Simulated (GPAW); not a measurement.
## Zr chain with one Au atom in line: current against bias, fitted and tested on a withheld row

System: Zr chain with one Au atom in line, 12 Zr and 1 Au in the cell. Cell as run: a = 9.000, b = 9.000, c = 33.582 Å, angles 90.0, 90.0, 90.0°, 13 atoms. From the study “Settings that the conductance of a Zr chain with one Au atom in line needs”.

Method: GPAW LCAO, PAW setups; Landauer transmission from Green's functions with principal layers (ASE), zero bias; GPAW LCAO, PAW setups; Landauer transmission from Green's functions with principal layers (ASE), zero bias (GPAW 26.7.0). Settings shared by all rows: szp(dzp) basis, LDA, grid spacing 0.2 Å, smearing width 0.1 eV, energies (-2, 2, 0.05) eV, broadening 0.0001 eV, 1×1×3 SCF mesh, 11 k-points along the leads, period 10.4 Å, temperature 300 K. The geometry was built from estimated bond lengths and not relaxed, so the numbers describe this model structure. The run had no spin polarisation, so a magnetic state, which chains and small molecules with open shells often have, wasn't tested. Spin-orbit coupling is left out, which matters for the heavy atoms here. The currents use the zero-bias T(E) throughout, which holds only while the bias is small against the distance to the nearest feature.

Current through one cell, from the zero-bias transmission. not self-consistent under bias; the bias window is split evenly.

The table, with one value held back:

```tsv
bias (V)	current (μA)
0.1	16.2
0.2	32.5
0.5	81.6
1	160.6
1.5	?
2	298.3
```

Fit the rows given and predict the current at bias = 1.5 V.

**Law.** With a transmission fixed at zero bias and a window split evenly, the current is odd in the bias: the first term is the conductance and the next ones follow the change of the transmission across the window. In symbols, I = c1 V + c3 V³ + c5 V⁵, with current in μA.

**Fit.** Least squares on 5 rows gives c1 = 163.603, c3 = -2.771 and c5 = -0.21058.

```tsv
bias (V)	computed	fit	computed − fit
0.1	16.2	16.36	-0.16
0.2	32.5	32.70	-0.20
0.5	81.6	81.45	0.15
1	160.6	160.62	-0.02
2	298.3	298.30	0.00
```

In this fit the linear term is a conductance of 2.11 G₀ (G₀ = 77.48 μS).

**Prediction.** At bias = 1.5 V the law predicts 234.45 μA. The computed value is 233.6 μA, 0.85 below the prediction (0.4 % of it). The row lies between fitted rows, so this is an interpolation. The miss is 6.4 times the rms residual of the fit, 0.13.

Measured cost: 77 s on 1 thread of Arm Neoverse V2, shared host (GPAW, transmission, LDA, LCAO, Zr12Au, 13 atoms, k-mesh 1×1×3, basis szp(dzp), transverse mesh 1×1).

[Logs are printed without paths, hosts, clocks, repeated set-up lines and the standing remarks that a program may print on its own settings, such as how far it seeks lower states.]

[Hosts, paths, dates, database ids (printed as entryN), source tags and the programs' standing remarks are cut or masked in the printed files.]
